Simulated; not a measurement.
## linear Fe chain under tension and compression

Wanted: energy, moment and open channels of the linear Fe chain from 12 % compression to 30 % stretch.

Method: DFT PBE, plane waves, PAW; relaxation of a chain's period, in the first sound run; inputs show where later runs differ.

### Step 1. The structure

The cell holds 1 atom: 1 Fe. Its edges and angles: a = 7.500 Å, b = 7.500 Å, c = 2.455 Å, α = 90.0°, β = 90.0°, γ = 90.0°. Vacuum lies along a and b. The structure's axis is c.

### Step 2. The relaxed wire

Band widths follow the bond lengths, so the chain is relaxed first. The atoms and the third cell vector are free; the box across stays fixed as vacuum. Moments are seeded so that a magnetic state can form if it lies lower. A Fermi-Dirac smearing is set since the result may be a metal. The pressure printed is a third of the stress's trace over the whole box, vacuum included; only the stress along the axis is relaxed.

Input file input.yaml:

```yaml
crystal:
  lattice:
    - [7.5, 0.0, 0.0]
    - [0.0, 7.5, 0.0]
    - [0.0, 0.0, 2.4552]
  atoms:
    - { symbol: Fe, position: [0.5, 0.5, 0.0], spin: 3.0 }
magnetization:
  spin_polarized: true
kpoints:
  mp_grid: { grid: [1, 1, 33] }
scf:
  occupations: { method: fermi_dirac, width: 0.05 }
hamiltonian:
  xc: pbe
relax:
  cell: { fix: [a, b, alpha, beta, gamma] }
  max_steps: 60
```

Started as:

```bash
$ dft run input.yaml --threads 4 --pin off --max-ram 8192MiB --backend cpu --events-out ev --progress --plain --runs-dir out
```

Numbers of over 12 decimals in the logs are rounded to 6 here.

The log of the run:

```text
Engine: dft, aarch64-unknown-linux-gnu
Pseudopotentials: kind: paw
Pseudopotential: Fe, paw, valence charge 16, recommended cutoff 420 eV (normal), Fe.paw
Functional definition: PBE
  parameter kappa = 0.804
  parameter beta = 0.066725
  exchange = pbe_x(kappa = kappa, mu = beta*pi^2/3)
  correlation = pbe_c(beta = beta)
Crystal: 1 atoms, lattice volume = 138.105 Å³
Basis set: ecut = 420 eV, 2681 PW (Γ), exchange–correlation on 108×108×36 points (8 copies of the dense FFT grid, shifted against one another)
Bands: 14, of which v1, the nominal top of the filled ones, is band 8 counted from 1 (7 counted from 0)
Symmetry: 16 space group operations
Space group: P4/mmm (ITA 123), of the structure as read, at distance tolerance 5.2e-5 Å
Magnetic group: BNS 123.339 (UNI 999), of the structure as read, at distance tolerance 5.2e-5 Å
k-points: 17 of 33
Non-local potential: Fe, projectors of the file, l = 0: 3, l = 1: 2, l = 2: 3, l = 3: 1
PAW form: soft (Blöchl's): semilocal exchange-correlation on the pseudo side does not see the compensation charge
PAW one-centre angular grid: Fe, 590 points (default); XC on 64 Gauss nodes
Initial density: superposition of atomic densities (neutral atoms: chi_scale 0, normalization atom)
Starting moments: Σ|m| = 3 μB on 1 of 1 site
Initial wavefunctions: pseudopotential atomic-orbital guess
Functional: x = pbe(κ = 0.804, μ = 0.219515), c = pbe(β = 0.066725)
SCF iter   1: F=—  HF=-4476.457080 eV  |F-HF|=—  |Δ(HF+E_count)|=         —  Δρ=2.84e-2 (↑2.84e-2 ↓1.73e-2)  dr2=1.28e0  dr2_m=4.54e-1  M=3.444 μB ∫|m|=3.450 μB  β_m=0.30  ethr=3.10e-3  ⟨swp⟩=5.3  Hψ=2705  notcnv=0
Mixer restart at iter 1: flushing history
preconditioner: auto → LDOS  [metal: Δε(μ)=0.018 eV  Ē_g=5.760 eV  σ=0.050 eV  W_gap=0.09  n_scr=20 (ndim 8)  ℏωp=8.9 eV  f_vac=0.670  D(μ)=4.97/eV (n_scr^D=28)]
spin=Collinear: LDOS preconditioning applied to the charge; magnetization (m = ρ↑ − ρ↓) channel mixes plain (no charge-response kernel on spin).
SCF iter   2: F=—  HF=-4476.757394 eV  |F-HF|=—  |Δ(HF+E_count)|=   3.00e-1  Δρ=1.62e-2 (↑1.62e-2 ↓1.42e-2)  dr2=4.07e-1  dr2_m=2.33e-1  M=3.473 μB ∫|m|=3.481 μB  β_m=0.55  ethr=3.10e-3  ⟨swp⟩=2.6  Hψ=1076  notcnv=0  defer=6
SCF iter   3: F=—  HF=-4477.140730 eV  |F-HF|=—  |Δ(HF+E_count)|=   3.83e-1  Δρ=3.51e-3 (↑3.51e-3 ↓3.42e-3)  dr2=1.80e-2  dr2_m=9.13e-3  M=3.412 μB ∫|m|=3.432 μB  β_m=0.58  ethr=2.54e-3  ⟨swp⟩=3.1  Hψ=886  notcnv=0  defer=6
SCF iter   4: F=—  HF=-4477.184567 eV  |F-HF|=—  |Δ(HF+E_count)|=         —  Δρ=2.33e-3 (↑1.04e-3 ↓2.33e-3)  dr2=2.62e-3  dr2_m=2.05e-3  M=3.401 μB ∫|m|=3.425 μB  β_m=0.58  ethr=1.12e-4  ⟨swp⟩=3.0  Hψ=1066  notcnv=0  defer=6
Mixer restart at iter 4: flushing history
SCF iter   5: F=—  HF=-4477.191094 eV  |F-HF|=—  |Δ(HF+E_count)|=   6.53e-3  Δρ=1.54e-3 (↑4.80e-4 ↓1.54e-3)  dr2=7.45e-4  dr2_m=9.26e-4  M=3.396 μB ∫|m|=3.420 μB  β_m=0.79  ethr=1.64e-5  ⟨swp⟩=2.1  Hψ=819  notcnv=0  defer=6
SCF iter   6: F=—  HF=-4477.194586 eV  |F-HF|=—  |Δ(HF+E_count)|=   3.49e-3  Δρ=5.18e-4 (↑3.47e-4 ↓5.18e-4)  dr2=2.59e-4  dr2_m=9.40e-5  M=3.395 μB ∫|m|=3.418 μB  β_m=0.79  ethr=4.65e-6  ⟨swp⟩=2.1  Hψ=949  notcnv=0  defer=6
SCF iter   7: F=—  HF=-4477.194666 eV  |F-HF|=—  |Δ(HF+E_count)|=   8.01e-5  Δρ=3.05e-4 (↑1.60e-4 ↓3.05e-4)  dr2=9.61e-5  dr2_m=3.35e-5  M=3.395 μB ∫|m|=3.418 μB  β_m=0.90  ethr=1.62e-6  ⟨swp⟩=2.0  Hψ=911  notcnv=0  defer=6
SCF iter   8: F=—  HF=-4477.194678 eV  |F-HF|=—  |Δ(HF+E_count)|=   1.16e-5  Δρ=1.33e-4 (↑6.12e-5 ↓1.33e-4)  dr2=6.01e-6  dr2_m=9.58e-6  M=3.395 μB ∫|m|=3.418 μB  β_m=0.82  ethr=6.01e-7  ⟨swp⟩=2.0  Hψ=786  notcnv=0  defer=6
SCF iter   9: F=—  HF=-4477.194698 eV  |F-HF|=—  |Δ(HF+E_count)|=   1.97e-5  Δρ=9.26e-5 (↑1.59e-5 ↓9.26e-5)  dr2=1.94e-6  dr2_m=3.29e-6  M=3.395 μB ∫|m|=3.418 μB  β_m=0.91  ethr=3.76e-8  ⟨swp⟩=2.1  Hψ=845  notcnv=0  defer=6
SCF iter  10: F=—  HF=-4477.194706 eV  |F-HF|=—  |Δ(HF+E_count)|=   8.05e-6  Δρ=2.65e-5 (↑7.43e-6 ↓2.65e-5)  dr2=4.98e-7  dr2_m=2.01e-7  M=3.395 μB ∫|m|=3.418 μB  β_m=0.96  ethr=1.21e-8  ⟨swp⟩=2.0  Hψ=893  notcnv=0  defer=6
SCF iter  11: F=—  HF=-4477.194706 eV  |F-HF|=—  |Δ(HF+E_count)|=   5.81e-7  Δρ=3.88e-6 (↑2.05e-6 ↓3.88e-6)  dr2=7.30e-9  dr2_m=7.29e-9  M=3.395 μB ∫|m|=3.418 μB  β_m=0.97  ethr=3.11e-9  ⟨swp⟩=2.0  Hψ=770  notcnv=0  defer=6
SCF iter  12: F=-4477.194706 eV  HF=-4477.194706 eV  |F-HF|=8.02e-9  |Δ(HF+E_count)|=   2.81e-9  Δρ=1.85e-6 (↑1.79e-6 ↓1.85e-6)  dr2=9.93e-9  dr2_m=7.83e-10  M=3.395 μB ∫|m|=3.418 μB  ethr=4.57e-11  ⟨swp⟩=1.6  Hψ=1425  notcnv=0
SCF 1 converged in 12 iterations: F = -4477.194706 eV  dr2 = 9.93e-9
  greatest PAW one-centre occupation: 1.004 electrons in one spin orbital (limit 2), on the Fe atom at site 0 (counted from 0), in its partial waves of l = 1
relax step   1: F+E_penalty+E_count = -4477.19470630 eV  Δ(F+E_penalty+E_count) = +0.000e0 eV  max|allowed force component| = 0.000e0 eV/Å  Δτ_max = 0.0000 Å  P = -0.889 GPa  Ω = 138.105 Å³  fix = [a, b, alpha, beta, gamma]  reactions: a -0.180, b -0.180 GPa  (12 SCF iters, dr2 threshold 1.00e-7 eV, accepted)
Crystal: 1 atoms, lattice volume = 134.192 Å³
Basis set: ecut = 420 eV, 2615 PW (Γ), exchange–correlation on 108×108×36 points (8 copies of the dense FFT grid, shifted against one another)
Initial density: handed on by an earlier stage of this run
Starting moments: Σ|m| = 3 μB on 1 of 1 site; this step starts from the density that it was given
Initial wavefunctions: those handed on with the density
iter 1 solved again at ethr=3.14e-5 eV; its pass at ethr=3.10e-3 eV (dr2=5.02e-3 eV) is discarded
SCF iter   1: F=—  HF=-4477.242181 eV  |F-HF|=—  |Δ(HF+E_count)|=         —  Δρ=1.99e-3 (↑9.89e-4 ↓1.99e-3)  dr2=5.90e-3  dr2_m=7.88e-4  M=3.393 μB ∫|m|=3.413 μB  β_m=0.30  ethr=3.14e-5  ⟨swp⟩=2.2  Hψ=3172  notcnv=0
preconditioner: auto → LDOS  [metal: Δε(μ)=0.047 eV  Ē_g=5.840 eV  σ=0.050 eV  W_gap=0.23  n_scr=20 (ndim 8)  ℏωp=9.1 eV  f_vac=0.699  D(μ)=2.36/eV (n_scr^D=12)]
spin=Collinear: LDOS preconditioning applied to the charge; magnetization (m = ρ↑ − ρ↓) channel mixes plain (no charge-response kernel on spin).
SCF iter   2: F=—  HF=-4477.241359 eV  |F-HF|=—  |Δ(HF+E_count)|=   8.23e-4  Δρ=1.30e-3 (↑4.64e-4 ↓1.30e-3)  dr2=1.94e-3  dr2_m=4.04e-4  M=3.393 μB ∫|m|=3.412 μB  β_m=0.53  ethr=3.14e-5  ⟨swp⟩=2.0  Hψ=618  notcnv=0
SCF iter   3: F=—  HF=-4477.241576 eV  |F-HF|=—  |Δ(HF+E_count)|=   2.18e-4  Δρ=2.50e-4 (↑1.94e-4 ↓2.50e-4)  dr2=7.42e-5  dr2_m=3.32e-5  M=3.392 μB ∫|m|=3.411 μB  β_m=0.53  ethr=1.21e-5  ⟨swp⟩=2.2  Hψ=736  notcnv=0
[...]
SCF iter   3: F=—  HF=-4477.272490 eV  |F-HF|=—  |Δ(HF+E_count)|=   5.80e-3  Δρ=1.00e-3 (↑1.00e-3 ↓5.81e-4)  dr2=2.47e-4  dr2_m=6.39e-4  M=3.329 μB ∫|m|=3.346 μB  β_m=0.71  ethr=1.46e-5  ⟨swp⟩=2.2  Hψ=887  notcnv=0
SCF iter   4: F=—  HF=-4477.273074 eV  |F-HF|=—  |Δ(HF+E_count)|=   5.84e-4  Δρ=5.22e-4 (↑1.75e-4 ↓5.22e-4)  dr2=1.75e-4  dr2_m=1.14e-4  M=3.314 μB ∫|m|=3.331 μB  β_m=0.85  ethr=1.55e-6  ⟨swp⟩=2.1  Hψ=946  notcnv=0
SCF iter   5: F=—  HF=-4477.273131 eV  |F-HF|=—  |Δ(HF+E_count)|=   5.65e-5  Δρ=5.52e-5 (↑2.38e-5 ↓5.52e-5)  dr2=9.93e-7  dr2_m=1.55e-6  M=3.311 μB ∫|m|=3.328 μB  β_m=0.93  ethr=1.10e-6  ⟨swp⟩=2.8  Hψ=921  notcnv=0
SCF iter   6: F=—  HF=-4477.273135 eV  |F-HF|=—  |Δ(HF+E_count)|=   4.12e-6  Δρ=2.34e-5 (↑2.31e-5 ↓2.34e-5)  dr2=6.08e-7  dr2_m=4.07e-7  M=3.311 μB ∫|m|=3.328 μB  β_m=0.94  ethr=6.21e-9  ⟨swp⟩=2.4  Hψ=974  notcnv=0
SCF iter   7: F=—  HF=-4477.273135 eV  |F-HF|=—  |Δ(HF+E_count)|=   4.04e-7  Δρ=1.13e-5 (↑2.66e-6 ↓1.13e-5)  dr2=1.14e-7  dr2_m=3.42e-8  M=3.310 μB ∫|m|=3.328 μB  β_m=0.97  ethr=3.80e-9  ⟨swp⟩=2.9  Hψ=825  notcnv=0
SCF iter   8: F=—  HF=-4477.273135 eV  |F-HF|=—  |Δ(HF+E_count)|=   3.71e-8  Δρ=1.07e-6 (↑1.07e-6 ↓5.42e-7)  dr2=2.34e-9  dr2_m=4.10e-10  M=3.310 μB ∫|m|=3.328 μB  β_m=0.94  ethr=7.10e-10  ⟨swp⟩=3.0  Hψ=812  notcnv=0
SCF iter   9: F=-4477.273135 eV  HF=-4477.273135 eV  |F-HF|=2.91e-11  |Δ(HF+E_count)|=   1.01e-9  Δρ=6.67e-7 (↑1.54e-7 ↓6.67e-7)  dr2=1.91e-10  dr2_m=1.27e-10  M=3.310 μB ∫|m|=3.328 μB  ethr=1.46e-11  ⟨swp⟩=1.9  Hψ=1466  notcnv=0
SCF 3 converged in 9 iterations: F = -4477.273135 eV  dr2 = 1.91e-10
  greatest PAW one-centre occupation: 1.005 electrons in one spin orbital (limit 2), on the Fe atom at site 0 (counted from 0), in its partial waves of l = 1
relax step   3: F+E_penalty+E_count = -4477.27313533 eV  Δ(F+E_penalty+E_count) = -3.144e-2 eV  max|allowed force component| = 0.000e0 eV/Å  Δτ_max = 0.0000 Å  P = -0.107 GPa  Ω = 127.460 Å³  energy of the carried Pulay correction = +5.786e-4 eV  fix = [a, b, alpha, beta, gamma]  reactions: a -0.184, b -0.184 GPa  (9 SCF iters, dr2 threshold 1.00e-7 eV, accepted)
Basis set: ecut = 420 eV, 2511 PW (Γ), exchange–correlation on 108×108×32 points (8 copies of the dense FFT grid, shifted against one another)
Initial wavefunctions: pseudopotential atomic-orbital guess (no wavefunctions were taken with the density)
iter 1 solved again at ethr=1.02e-7 eV; its pass at ethr=3.10e-3 eV (dr2=1.64e-5 eV) is discarded
SCF iter   1: F=—  HF=-4477.272479 eV  |F-HF|=—  |Δ(HF+E_count)|=         —  Δρ=7.12e-5 (↑4.36e-5 ↓7.12e-5)  dr2=9.31e-6  dr2_m=4.98e-7  M=3.311 μB ∫|m|=3.329 μB  β_m=0.65  ethr=1.02e-7  ⟨swp⟩=3.1  Hψ=3971  notcnv=0
preconditioner: auto → LDOS  [metal: Δε(μ)=0.044 eV  Ē_g=6.062 eV  σ=0.050 eV  W_gap=0.21  n_scr=8 (ndim 8)  ℏωp=9.3 eV  f_vac=0.704  D(μ)=2.16/eV (n_scr^D=12)]
spin=Collinear: LDOS preconditioning applied to the charge; magnetization (m = ρ↑ − ρ↓) channel mixes plain (no charge-response kernel on spin).
SCF iter   2: F=—  HF=-4477.272480 eV  |F-HF|=—  |Δ(HF+E_count)|=   1.14e-6  Δρ=5.35e-5 (↑5.35e-5 ↓2.89e-5)  dr2=6.53e-6  dr2_m=2.31e-7  M=3.311 μB ∫|m|=3.328 μB  β_m=0.58  ethr=5.82e-8  ⟨swp⟩=2.0  Hψ=784  notcnv=0
SCF iter   3: F=—  HF=-4477.272479 eV  |F-HF|=—  |Δ(HF+E_count)|=   1.57e-6  Δρ=1.57e-5 (↑1.57e-5 ↓1.41e-5)  dr2=3.44e-7  dr2_m=1.58e-7  M=3.310 μB ∫|m|=3.328 μB  β_m=0.63  ethr=4.08e-8  ⟨swp⟩=2.0  Hψ=591  notcnv=0
SCF iter   4: F=—  HF=-4477.272479 eV  |F-HF|=—  |Δ(HF+E_count)|=   5.51e-8  Δρ=1.30e-5 (↑1.30e-5 ↓3.76e-6)  dr2=2.63e-7  dr2_m=4.36e-8  M=3.310 μB ∫|m|=3.328 μB  β_m=0.69  ethr=2.15e-9  ⟨swp⟩=2.1  Hψ=895  notcnv=0
SCF iter   5: F=—  HF=-4477.272479 eV  |F-HF|=—  |Δ(HF+E_count)|=   1.29e-8  Δρ=2.02e-6 (↑2.02e-6 ↓1.49e-6)  dr2=1.99e-9  dr2_m=2.99e-9  M=3.310 μB ∫|m|=3.328 μB  β_m=0.84  ethr=1.65e-9  ⟨swp⟩=2.0  Hψ=681  notcnv=0
SCF iter   6: F=—  HF=-4477.272479 eV  |F-HF|=—  |Δ(HF+E_count)|=   1.29e-8  Δρ=1.32e-6 (↑1.32e-6 ↓6.90e-7)  dr2=8.69e-10  dr2_m=8.61e-10  M=3.310 μB ∫|m|=3.328 μB  β_m=0.92  ethr=1.24e-11  ⟨swp⟩=2.9  Hψ=845  notcnv=0
SCF iter   7: F=—  HF=-4477.272479 eV  |F-HF|=—  |Δ(HF+E_count)|=   9.92e-9  Δρ=3.57e-7 (↑5.89e-8 ↓3.57e-7)  dr2=4.67e-11  dr2_m=4.13e-11  M=3.310 μB ∫|m|=3.328 μB  β_m=0.96  ethr=5.43e-12  ⟨swp⟩=2.6  Hψ=704  notcnv=0
SCF iter   8: F=—  HF=-4477.272479 eV  |F-HF|=—  |Δ(HF+E_count)|=  4.22e-10  Δρ=9.86e-8 (↑9.86e-8 ↓9.77e-8)  dr2=4.82e-12  dr2_m=9.09e-12  M=3.310 μB ∫|m|=3.328 μB  β_m=0.98  ethr=1.00e-12  ⟨swp⟩=2.7  Hψ=733  notcnv=0
SCF iter   9: F=-4477.272479 eV  HF=-4477.272479 eV  |F-HF|=4.00e-11  |Δ(HF+E_count)|=  9.09e-13  Δρ=2.99e-8 (↑2.31e-8 ↓2.99e-8)  dr2=1.81e-13  dr2_m=7.45e-13  M=3.310 μB ∫|m|=3.328 μB  ethr=1.00e-12  ⟨swp⟩=3.8  Hψ=1818  notcnv=0
SCF 4 converged in 9 iterations: F = -4477.272479 eV  dr2 = 1.81e-13
relax step   4: F+E_penalty+E_count = -4477.27247853 eV  Δ(F+E_penalty+E_count) = +6.568e-4 eV  max|allowed force component| = 0.000e0 eV/Å  Δτ_max = 0.0000 Å  P = -0.105 GPa  Ω = 127.460 Å³  fix = [a, b, alpha, beta, gamma]  reactions: a -0.182, b -0.182 GPa  stress off target by 5.00e-2 GPa on what of the cell is left free  SCF on the basis re-selected at this cell (its energy is not comparable with the rows above)  (9 SCF iters)
basis re-selected at this cell: Δ(F+E_penalty+E_count) = +6.568e-4 eV, ΔP = +0.002 GPa vs the last step (what re-selecting the basis moved, of the pressure what is left beyond the Pulay correction that the steps carried, after the strain that the cell walked since its last selection, with what the two solves' SCF thresholds leave and, on support functions, any second-order correction that the steps lacked; it is no measure of the basis error at this ecutwfc). The dense FFT grid was sized anew with the basis: this SCF ran on 54×54×16 points, the steps before it on 54×54×18, so part of this shift can come from that change (see relax.cell in the input reference). [rest of the remark cut]
SCF converged after 9 iterations
Magnetization: 3.3103 μB (9.6551 up, 6.3449 down)
Absolute magnetization: 3.3277 μB (∫|ρ↑−ρ↓|, with the PAW one-centre terms)
Spin contamination: 0.0208 ħ² per cell (⟨S²⟩ above its minimum at these occupations)
Per-site moments (μB) at R_I (Å): [(2.954997, 0.934704)]
Free energy (F): -4477.272479 eV
Harris-Foulkes:  -4477.272479 eV  (|F-HF|=4.00e-11)
Internal energy: -4477.254430 eV  (E = F + TS)
E sigma→0 (E₀):  -4477.263454 eV
Entropy (-TS):   -0.018048 eV (-18.048 meV/atom)
Fermi energy:    -1.857543 eV
--- Per-component energies (eV) ---
  E_band       = -539.028838
  E_kinetic    = 346.045517
  E_local      = -5727.297133  (includes V_loc(G=0)·N_el)
  E_nonlocal   = 229.297731
  E_hartree    = 2534.802610
  E_xc         = -112.884804
  E_vxc        = -144.895495  (∫ρ·V_xc dr)
  E_paw        = -1373.772042  (= ΣΔE_a)
  E_vpaw       = -311.785520  (= ΣTr[D̂ρ^β])
  E_aug_tail   = 0.000827  (compensation charges beyond the density's cutoff)
  E_ewald      = -373.447136
  E_smearing   = -0.018048  (= −TS)
  E_closure    = 0.000000  (closes the sum)
  Σ components = -4477.272479   (vs F -4477.272479, Δ=0.00e0)
--- Forces (eV/Å), atoms counted from 1 ---
  atom   1  Fe     0.00000000     0.00000000     0.00000000
  max |Σ_I F_I| component: 2.27e-28 eV/Å
--- Stress (GPa, compression-positive) ---
       -0.181882       0.000000       0.000000
        0.000000      -0.181882       0.000000
        0.000000       0.000000       0.049961
  P = ⅓ Tr σ = -0.1046 GPa (-1.046 kbar)
--- Relaxed structure (3 steps of the walk, 3 accepted, 1 SCFs on fresh bases) ---
  F+E_penalty+E_count = -4477.27247853 eV   max|allowed force component| = 0.000e0 eV/Å   (the final SCF, on the basis selected at the relaxed cell)
  cell:  # Å, volume = 127.4597 Å³
    - [7.5, 0.0, 0.0]
    - [0.0, 7.5, 0.0]
    - [0.0, 0.0, 2.265950]
  atoms:
    - { symbol: Fe, position: [0.5, 0.5, 0.0] }
```

It took 11 s on 4 threads of Arm Neoverse V2, shared host; peak memory 0.4 GiB.

The steps of the relaxation:

| step | energy less that of the first step (eV) | largest force component (eV/Å) | pressure (GPa) | volume (Å³) |
| --- | --- | --- | --- | --- |
| 1 | 0.0000 | 0.0000 | -0.89 | 138.10 |
| 2 | -0.0470 | 0.0000 | -0.62 | 134.19 |
| 3 | -0.0784 | 0.0000 | -0.11 | 127.46 |
| 4* | -0.0778 | 0.0000 | -0.10 | 127.46 |

Relaxation steps marked * repeat the geometry before them on a plane-wave basis chosen anew for their cell, so energy and pressure can jump there.

| cell as run | before | after | change |
| --- | --- | --- | --- |
| c (Å) | 2.455 | 2.266 | -7.7 % |

Final coordinates:

```cif
data_structure
_symmetry_space_group_name_H-M 'P 1'
_symmetry_Int_Tables_number 1
_cell_length_a 7.5000
_cell_length_b 7.5000
_cell_length_c 2.2659
_cell_angle_alpha 90.000
_cell_angle_beta 90.000
_cell_angle_gamma 90.000
_cell_volume 127.46
loop_
_atom_site_label
_atom_site_type_symbol
_atom_site_fract_x
_atom_site_fract_y
_atom_site_fract_z
_atom_site_occupancy
Fe1 Fe 0.50000 0.50000 0.00000 1
```

Numbers from this step:

```yaml
energy_at_zero_smearing: -4477.2635 eV
total_moment: 3.310 μB
absolute_moment: 3.328 μB
cell_length_along_the_wire: 2.266 Å
```

Site moment by atom:

| atom | site moment (μB) |
| --- | --- |
| Fe1 | 2.95 |

The cell's length comes to 2.266 Å with an absolute moment of 3.33 μB a cell.

[end of part 1 of 3]

[Logs are printed without paths, hosts, clocks, repeated set-up lines and the standing remarks that a program may print on its own settings, such as how far it seeks lower states.]

[Hosts, paths, dates, database ids (printed as entryN), source tags and the programs' standing remarks are cut or masked in the printed files.]
